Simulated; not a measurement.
# What other settings do to the phonons of (KF)3(LiCl)1 [001] superlattice, started as rocksalt type

Aim: a phonon run on (KF)3(LiCl)1 [001] superlattice, started as rocksalt type at the usual settings, then tests of other inputs against it.

Calculated with an electronic-structure code; DFT PBEsol, scalar-relativistic, plane waves, PAW.

The structure was built from a prototype and need not be the compound's stable phase.

## Step 1: Set-up

Symmetry: P4/mmm, No. 123, tetragonal system. The conventional cell has a = 3.669 Å, b = 3.669 Å, c = 11.233 Å, α = 90.00°, β = 90.00°, γ = 90.00°. Cl has 4 Li at 2.59 Å and 2 K at 2.98 Å nearest. Nearest to F lie 5 K at 2.60 to 2.74 Å. F has 6 K at 2.59 to 2.64 Å nearest. Nearest to K lie 5 F at 2.60 to 2.64 Å and 1 Cl at 2.98 Å. K has 6 F at 2.59 to 2.74 Å nearest. Nearest to Li lie 4 Cl at 2.59 Å. Farther neighbours and most contacts between anions are not listed.

## Step 2: Modes at Γ

The cell comes from relaxations at this level that are not shown. The zone centre is the only wavevector solved here; it holds the modes that light can see, as far as symmetry allows. The response to a homogeneous field gives the Born charges and the dielectric tensor, and its change with displacement the Raman tensors.

File input.yaml:

```yaml
crystal:
  lattice:
    - [2.5943761056, 2.5943761056, 0.0]
    - [-2.5943761056, 2.5943761056, 0.0]
    - [0.0, 0.0, 11.2332288308]
  atoms:
    - { symbol: Cl, position: [0.0, 0.0, 0.75] }
    - { symbol: F, position: [0.5, 0.5, 0.0058771443] }
    - { symbol: F, position: [0.0, 0.0, 0.25] }
    - { symbol: F, position: [0.5, 0.5, 0.4941228557] }
    - { symbol: K, position: [0.0, 0.0, 0.0151112498] }
    - { symbol: K, position: [0.5, 0.5, 0.25] }
    - { symbol: K, position: [0.0, 0.0, 0.4848887502] }
    - { symbol: Li, position: [0.5, 0.5, 0.75] }
kpoints:
  mp_grid: { grid: [8, 8, 2] }
hamiltonian:
  xc: pbesol
scf:
  occupations: { method: fixed }
output:
  eigenvalues: true
phonons:
  method: dfpt
  dielectric: true
  rigid_motions: translations
  raman: true
```

Started as:

```console
dft run input.yaml --threads 4 --pin off --max-ram 14336MiB --backend cpu --events-out ev --progress --plain --runs-dir out
```

Numbers of over 12 decimals in the logs are rounded to 6 here.

Log:

```text
Engine: dft, x86_64-unknown-linux-gnu
Pseudopotentials: kind: paw
Pseudopotential: Cl, paw, valence charge 7, recommended cutoff 420 eV (normal), Cl.paw
Pseudopotential: F, paw, valence charge 7, recommended cutoff 420 eV (normal), F.paw
Pseudopotential: K, paw, valence charge 9, recommended cutoff 420 eV (normal), K.paw
Pseudopotential: Li, paw, valence charge 3, recommended cutoff 420 eV (normal), Li.paw
Functional definition: PBEsol
  exchange = pbesol_x
  correlation = pbesol_c
Crystal: 8 atoms, lattice volume = 151.217 Å³
Basis set: ecut = 420 eV, 2941 PW (Γ), exchange–correlation on 50×50×160 points (8 copies of the dense FFT grid, shifted against one another)
Bands: 37, of which v1, the nominal top of the filled ones, is band 29 counted from 1 (28 counted from 0)
Symmetry: 16 space group operations
k-points: 42 of 128 (irreducible under 2 space group operations, time reversal used)
Non-local potential: Cl, projectors of the file, l = 0: 2, l = 1: 2, l = 2: 2
Non-local potential: F, projectors of the file, l = 0: 2, l = 1: 2, l = 2: 1
Non-local potential: K, projectors of the file, l = 0: 3, l = 1: 2, l = 2: 2
Non-local potential: Li, projectors of the file, l = 0: 3, l = 1: 2, l = 2: 1
PAW form: soft (Blöchl's): semilocal exchange-correlation on the pseudo side does not see the compensation charge
PAW frozen core: Cl, regenerated for the run's functional, and the local potential with it (the file was generated under x = pbe(κ = 0.804, μ = 0.219515), c = pbe(β = 0.066725))
PAW frozen core: F, regenerated for the run's functional, and the local potential with it (the file was generated under x = pbe(κ = 0.804, μ = 0.219515), c = pbe(β = 0.066725))
PAW frozen core: K, regenerated for the run's functional, and the local potential with it (the file was generated under x = pbe(κ = 0.804, μ = 0.219515), c = pbe(β = 0.066725))
PAW one-centre angular grid: Cl, 110 points (default); XC on 64 Gauss nodes
PAW one-centre angular grid: F, 110 points (default); XC on 64 Gauss nodes
PAW one-centre angular grid: K, 110 points (default); XC on 64 Gauss nodes
PAW one-centre angular grid: Li, 110 points (default); XC on 64 Gauss nodes
Initial density: superposition of atomic densities (neutral atoms: chi_scale 0, normalization atom), corrected by the library's trained network
Initial wavefunctions: pseudopotential atomic-orbital guess
Functional: x = pbesol(κ = 0.804, μ = 0.123457), c = pbesol(β = 0.046)
SCF iter   1: F=—  HF=-8224.424767 eV  |F-HF|=—  |Δ(HF+E_count)|=         —  Δρ=1.01e-2  dr2=1.21e-1  ethr=1.77e-3  ⟨swp⟩=4.8  Hψ=6037  notcnv=0  defer=221
preconditioner: auto → Resta (q_TF=auto, 2.326 Å⁻¹)  ε∞=3.0  [insulator: Δε(μ)=5.459 eV  Ē_g=15.234 eV  n_scr=28 (ndim 8)  ℏωp=21.4 eV  f_vac=0.085  ε∞_Penn≈3.0]
SCF iter   2: F=—  HF=-8224.392754 eV  |F-HF|=—  |Δ(HF+E_count)|=   3.20e-2  Δρ=3.38e-3  dr2=1.21e-2  ethr=2.08e-4  ⟨swp⟩=2.0  Hψ=3026  notcnv=0  defer=250
SCF iter   3: F=—  HF=-8224.389915 eV  |F-HF|=—  |Δ(HF+E_count)|=   2.84e-3  Δρ=9.03e-4  dr2=3.15e-3  ethr=2.08e-5  ⟨swp⟩=2.0  Hψ=2419  notcnv=0  defer=250
SCF iter   4: F=—  HF=-8224.388992 eV  |F-HF|=—  |Δ(HF+E_count)|=   9.23e-4  Δρ=2.71e-4  dr2=3.50e-4  ethr=5.43e-6  ⟨swp⟩=2.9  Hψ=2264  notcnv=0  defer=250
SCF iter   5: F=—  HF=-8224.388918 eV  |F-HF|=—  |Δ(HF+E_count)|=   7.42e-5  Δρ=2.57e-4  dr2=6.65e-5  ethr=6.04e-7  ⟨swp⟩=2.0  Hψ=2423  notcnv=0  defer=250
SCF iter   6: F=—  HF=-8224.388905 eV  |F-HF|=—  |Δ(HF+E_count)|=   1.24e-5  Δρ=5.58e-5  dr2=3.59e-6  ethr=1.15e-7  ⟨swp⟩=2.0  Hψ=2516  notcnv=0  defer=200
SCF iter   7: F=—  HF=-8224.388906 eV  |F-HF|=—  |Δ(HF+E_count)|=   3.35e-7  Δρ=1.23e-5  dr2=2.39e-7  ethr=6.19e-9  ⟨swp⟩=2.1  Hψ=2109  notcnv=0  defer=125
SCF iter   8: F=—  HF=-8224.388906 eV  |F-HF|=—  |Δ(HF+E_count)|=   1.96e-7  Δρ=2.77e-6  dr2=1.11e-8  ethr=4.12e-10  ⟨swp⟩=2.1  Hψ=2344  notcnv=0  defer=125
SCF iter   9: F=—  HF=-8224.388906 eV  |F-HF|=—  |Δ(HF+E_count)|=   2.22e-8  Δρ=4.54e-7  dr2=3.27e-10  ethr=1.91e-11  ⟨swp⟩=2.0  Hψ=2539  notcnv=0  defer=125
SCF iter  10: F=-8224.388906 eV  HF=-8224.388906 eV  |F-HF|=2.73e-11  |Δ(HF+E_count)|=  6.73e-10  Δρ=1.07e-7  dr2=1.91e-11  ethr=1.00e-12  ⟨swp⟩=13.9  Hψ=10213  notcnv=0
SCF 1 converged in 10 iterations: F = -8224.388906 eV  dr2 = 1.91e-11
  greatest PAW one-centre occupation: 0.999 electrons in one spin orbital (limit 2), on the Li atom at site 7 (counted from 0), in its partial waves of l = 0
DFPT response loops at Γ: preconditioner auto → Resta (q_TF=auto, 2.326 Å⁻¹)  ε∞=3.2 (no band partly filled); β = 1.00, the filter's whole step (`scf.mixing.beta` (0.50) is not read by the response loops at its default; to damp them type it under 1.00, their step now; it binds the ground state too); Broyden in place of MSR1
── the response to a field inside a basis, on 8×8×4 k-points: an SCF that follows is theirs, and a resumed run solves both again ──
Bands: 30, of which v1, the nominal top of the filled ones, is band 29 counted from 1 (28 counted from 0)
k-points: 20 of 256
Initial density: handed on by an earlier stage of this run
Initial wavefunctions: pseudopotential atomic-orbital guess (no wavefunctions were taken with the density)
Eigensolver: Dense (20 Hₖ)
SCF iter   1: F=—  HF=-8224.294311 eV  |F-HF|=—  |Δ(HF+E_count)|=         —  Δρ=5.20e-4  dr2=1.08e-4  ethr=1.00e-1
preconditioner: auto → Resta (q_TF=auto, 2.326 Å⁻¹)  ε∞=3.4  [insulator: Δε(μ)=5.917 eV  Ē_g=13.827 eV  n_scr=28 (ndim 8)  ℏωp=21.4 eV  f_vac=0.078  ε∞_Penn≈3.4]
SCF iter   2: F=—  HF=-8224.294345 eV  |F-HF|=—  |Δ(HF+E_count)|=   3.40e-5  Δρ=2.14e-4  dr2=2.88e-5  ethr=1.86e-7
SCF iter   3: F=—  HF=-8224.294359 eV  |F-HF|=—  |Δ(HF+E_count)|=   1.42e-5  Δρ=1.14e-4  dr2=5.75e-6  ethr=4.97e-8
SCF iter   4: F=—  HF=-8224.294364 eV  |F-HF|=—  |Δ(HF+E_count)|=   5.21e-6  Δρ=8.17e-6  dr2=8.34e-8  ethr=9.92e-9
SCF iter   5: F=—  HF=-8224.294364 eV  |F-HF|=—  |Δ(HF+E_count)|=   5.77e-8  Δρ=5.33e-6  dr2=2.72e-8  ethr=1.44e-10
SCF iter   6: F=—  HF=-8224.294364 eV  |F-HF|=—  |Δ(HF+E_count)|=   2.86e-9  Δρ=1.76e-6  dr2=3.47e-9  ethr=4.68e-11
SCF iter   7: F=—  HF=-8224.294364 eV  |F-HF|=—  |Δ(HF+E_count)|=   4.35e-9  Δρ=3.22e-7  dr2=2.04e-10  ethr=5.98e-12
SCF iter   8: F=-8224.294364 eV  HF=-8224.294364 eV  |F-HF|=1.64e-11  |Δ(HF+E_count)|=  5.22e-10  Δρ=7.02e-8  dr2=1.04e-11  ethr=1.00e-12
SCF 1 converged in 8 iterations: F = -8224.294364 eV  dr2 = 1.04e-11
DFPT response loops at Γ: mixed as the last ones told, above
DFPT response loops at Γ: mixed as the last ones told, above
DFPT response loops at Γ: mixed as the last ones told, above
SCF converged after 10 iterations
[...]
ASR residual per site (eV/Å²): 1.27e-4 7.96e-5 3.76e-5 7.96e-5 2.98e-5 1.44e-4 2.98e-5 2.39e-4
  Γ frequencies (cm⁻¹): -172.36 0.00 0.00 0.00 50.50 50.50 56.28 56.28 78.32 78.32 107.23 130.81 161.38 161.38 190.78 211.38 214.62 214.62 215.57 215.57 217.90 217.90 227.72 247.96
  ε∞ (high-frequency dielectric tensor):
        2.212738    -0.000000     0.000000
       -0.000000     2.212738     0.000000
        0.000000     0.000000     2.175147
  softest optical mode at Γ: -172.36 cm⁻¹; the repairs (sum rule, projections) moved no ω² at Γ by more than (3.35 cm⁻¹)²
  Born effective charges Z* (e; rows j = field, columns β = displacement):
    site 0:
        -1.19869    0.00000    0.00000
         0.00000   -1.19869    0.00000
         0.00000    0.00000   -0.76812
    site 1:
        -1.19474   -0.00000   -0.00000
        -0.00000   -1.19474    0.00000
         0.00000    0.00000   -1.14318
    site 2:
        -1.15835    0.00000    0.00000
         0.00000   -1.15835    0.00000
         0.00000    0.00000   -1.20163
    site 3:
        -1.19474   -0.00000    0.00000
        -0.00000   -1.19474   -0.00000
        -0.00000    0.00000   -1.14318
    site 4:
         1.15077    0.00000   -0.00000
        -0.00000    1.15077   -0.00000
        -0.00000   -0.00000    1.11230
    site 5:
         1.16595    0.00000    0.00000
        -0.00000    1.16595    0.00000
         0.00000    0.00000    1.18218
    site 6:
         1.15077   -0.00000    0.00000
         0.00000    1.15077   -0.00000
         0.00000    0.00000    1.11230
    site 7:
         1.27903    0.00000    0.00000
         0.00000    1.27903    0.00000
         0.00000    0.00000    0.84932
  Z* charge neutrality: 3.542e-5 e pre-enforcement
  k-mesh period / interband length: 22.5 Å / 1.08 Å = 20.72 at k = (0.0000, 0.0000, 0.0000), direct gap 5.716 eV — 14 or more, which is no proof of convergence
  Raman tensors (in the event stream and the table raman_tensors.tsv): an entry may err by 1.1e-2 Å², one of the second-order susceptibility by 7.0e-20 pm/V (basis, points and sum rule); their sum over the sites missed zero by 5.551e-17 Å² ahead of its enforcement
  optical modes at Γ without the LO–TO term, one row a degenerate level:
      ω (cm⁻¹)  modes    IR ((D/Å)²/amu)  static Raman (Å⁴/amu)  depolarisation
       -172.36      1             6.3567                 0.0000               —
         50.50      2             0.7405                 0.0000               —
         56.28      2             0.0000                 0.0093           0.750
         78.32      2             0.3455                 0.0000               —
        107.23      1             0.0000                 0.0076           0.074
        130.81      1             0.5412                 0.0000               —
        161.38      2             9.4387                 0.0000               —
        190.78      1             0.3913                 0.0000               —
        211.38      1             2.0615                 0.0000               —
        214.62      2            16.3689                 0.0000               —
        215.57      2             0.0000                 0.0033           0.750
        217.90      2             0.7756                 0.0000               —
        227.72      1             0.0000                 0.0616           0.244
        247.96      1             0.6434                 0.0000               —
  optical modes at Γ + LO–TO along q̂ = [1.0000, 0.0000, 0.0000]:
      ω (cm⁻¹)  modes    IR ((D/Å)²/amu)  static Raman (Å⁴/amu)  depolarisation
       -172.36      1             6.3567                 0.0000               —
         50.50      1             0.3702                 0.0000               —
         56.10      1             0.0230                 0.0000               —
         56.28      2             0.0000                 0.0093           0.750
         78.32      1             0.1727                 0.0000               —
         80.42      1             0.0153                 0.0000               —
        107.23      1             0.0000                 0.0076           0.074
        130.81      1             0.5412                 0.0000               —
        161.38      1             4.7194                 0.0000               —
        179.66      1             0.1475                 0.0000               —
        190.78      1             0.3913                 0.0000               —
        211.38      1             2.0615                 0.0000               —
        214.62      1             8.1844                 0.0000               —
        215.57      2             0.0000                 0.0033           0.750
        217.76      1             0.0002                 0.0000               —
        217.90      1             0.3878                 0.0000               —
        227.72      1             0.0000                 0.0616           0.244
        247.96      1             0.6434                 0.0000               —
        356.58      1            13.6485                 0.0000               —
  optical modes at Γ + LO–TO along q̂ = [0.0000, 1.0000, 0.0000]:
      ω (cm⁻¹)  modes    IR ((D/Å)²/amu)  static Raman (Å⁴/amu)  depolarisation
       -172.36      1             6.3567                 0.0000               —
         50.50      1             0.3702                 0.0000               —
         56.10      1             0.0230                 0.0000               —
         56.28      2             0.0000                 0.0093           0.750
         78.32      1             0.1727                 0.0000               —
         80.42      1             0.0153                 0.0000               —
        107.23      1             0.0000                 0.0076           0.074
        130.81      1             0.5412                 0.0000               —
        161.38      1             4.7194                 0.0000               —
        179.66      1             0.1475                 0.0000               —
        190.78      1             0.3913                 0.0000               —
        211.38      1             2.0615                 0.0000               —
        214.62      1             8.1844                 0.0000               —
        215.57      2             0.0000                 0.0033           0.750
        217.76      1             0.0002                 0.0000               —
        217.90      1             0.3878                 0.0000               —
        227.72      1             0.0000                 0.0616           0.244
        247.96      1             0.6434                 0.0000               —
        356.58      1            13.6485                 0.0000               —
  optical modes at Γ + LO–TO along q̂ = [0.0000, 0.0000, 1.0000]:
      ω (cm⁻¹)  modes    IR ((D/Å)²/amu)  static Raman (Å⁴/amu)  depolarisation
        -59.47      1             2.0098                 0.0000               —
         50.50      2             0.7405                 0.0000               —
         56.28      2             0.0000                 0.0093           0.750
         78.32      2             0.3455                 0.0000               —
        107.23      1             0.0000                 0.0076           0.074
        143.60      1             0.4579                 0.0000               —
        161.38      2             9.4387                 0.0000               —
        193.71      1             0.0673                 0.0000               —
        214.62      2            16.3689                 0.0000               —
        215.57      2             0.0000                 0.0033           0.750
        217.90      2             0.7756                 0.0000               —
        227.72      1             0.0000                 0.0616           0.244
        237.60      1             0.5596                 0.0000               —
        289.33      1             6.8994                 0.0000               —
[key lines of the parts left out:]
Free energy (F): -8224.388906 eV
Fermi energy:    1.364384 eV
```

Run time: 3.1 min. Hardware: 4 threads of Intel Xeon Platinum 8375C at 2.90GHz (Ice Lake), shared host; peak memory 2.2 GiB.

Reading the cycles: dr2 is the Hartree energy of the density residual (eV), the measure of convergence; HF is the Harris–Foulkes estimate of the energy, which meets the free energy F at convergence.

This step gave:

| Quantity | Value |
| --- | --- |
| gap on the k-mesh | 5.716 eV |
| volume per atom | 18.90 Å³ |
| sum-rule residual before enforcement | 2.39e-4 eV/Å² |
| miss of the charge sum rule | 3.54e-5 e |
| point group | 4/mmm |
| highest optical mode at the zone centre (no LO-TO term) | 248.0 cm⁻¹ |
| lowest optical zone-centre mode | -172.4 cm⁻¹ |
| mean high-frequency dielectric constant | 2.200 |
| largest Born charge (third of the trace) | -1.178 e |
| top of the zone-centre spectrum with the field | 356.6 cm⁻¹ |

Without the LO-TO term. Patterns of degenerate modes are one choice out of their space. The modes at Γ (shares of kinetic energy by element, %) (negative means imaginary):

```csv
mode,frequency (cm⁻¹),symmetry,Cl %,F %,K %,Li %
1,-172.4,A2u,2,38,2,58
2,0.0,acoustic,16,26,54,3
3,0.0,acoustic,16,26,54,3
4,0.0,acoustic,16,26,54,3
5,50.5,Eu,76,6,16,2
6,50.5,Eu,76,6,16,2
7,56.3,Eg,0,29,71,0
8,56.3,Eg,0,29,71,0
9,78.3,Eu,4,30,65,0
10,78.3,Eu,4,30,65,0
11,107.2,A1g,0,56,44,0
12,130.8,A2u,22,8,69,1
13,161.4,Eu,4,0,3,93
14,161.4,Eu,4,0,3,93
15,190.8,A2u,3,40,43,15
16,211.4,A2u,39,35,21,4
17,214.6,Eu,0,69,31,1
18,214.6,Eu,0,69,31,1
19,215.6,Eg,0,71,29,0
20,215.6,Eg,0,71,29,0
21,217.9,Eu,0,69,31,1
22,217.9,Eu,0,69,31,1
23,227.7,A1g,0,44,56,0
24,248.0,A2u,18,53,11,18
```

Displacements in mode 1 (-172.4 cm⁻¹), the largest set to 1:
```
Cl1  0.00  0.00  0.09
F2   0.00  0.00 -0.34
F3   0.00  0.00 -0.11
F4   0.00  0.00 -0.34
K5   0.00  0.00  0.03
K6   0.00  0.00  0.06
K7   0.00  0.00  0.03
Li8  0.00  0.00  1.00
```

Displacements in mode 14 (161.4 cm⁻¹), the largest set to 1:
```
Cl1  0.00 -0.09  0.00
F2   0.00  0.01  0.00
F3   0.00  0.01  0.00
F4   0.00  0.01  0.00
K5   0.00 -0.06  0.00
K6   0.00  0.00  0.00
K7   0.00 -0.06  0.00
Li8  0.00  1.00  0.00
```

Before it was imposed, the acoustic sum rule was missed by 2.4e-4 eV/Å² and the charge sum rule by 3.5e-5 e. Small misses are needed for a sound result but don't prove that mesh and cutoff are converged. The lowest optical mode is imaginary, 172.4i cm⁻¹, so the energy falls along it.

(Part 1 of 2 ends here.)

[Logs are printed without paths, hosts, clocks, repeated set-up lines and the standing remarks that a program may print on its own settings, such as how far it seeks lower states.]

[Hosts, paths, dates, database ids (printed as entryN), source tags and the programs' standing remarks are cut or masked in the printed files.]
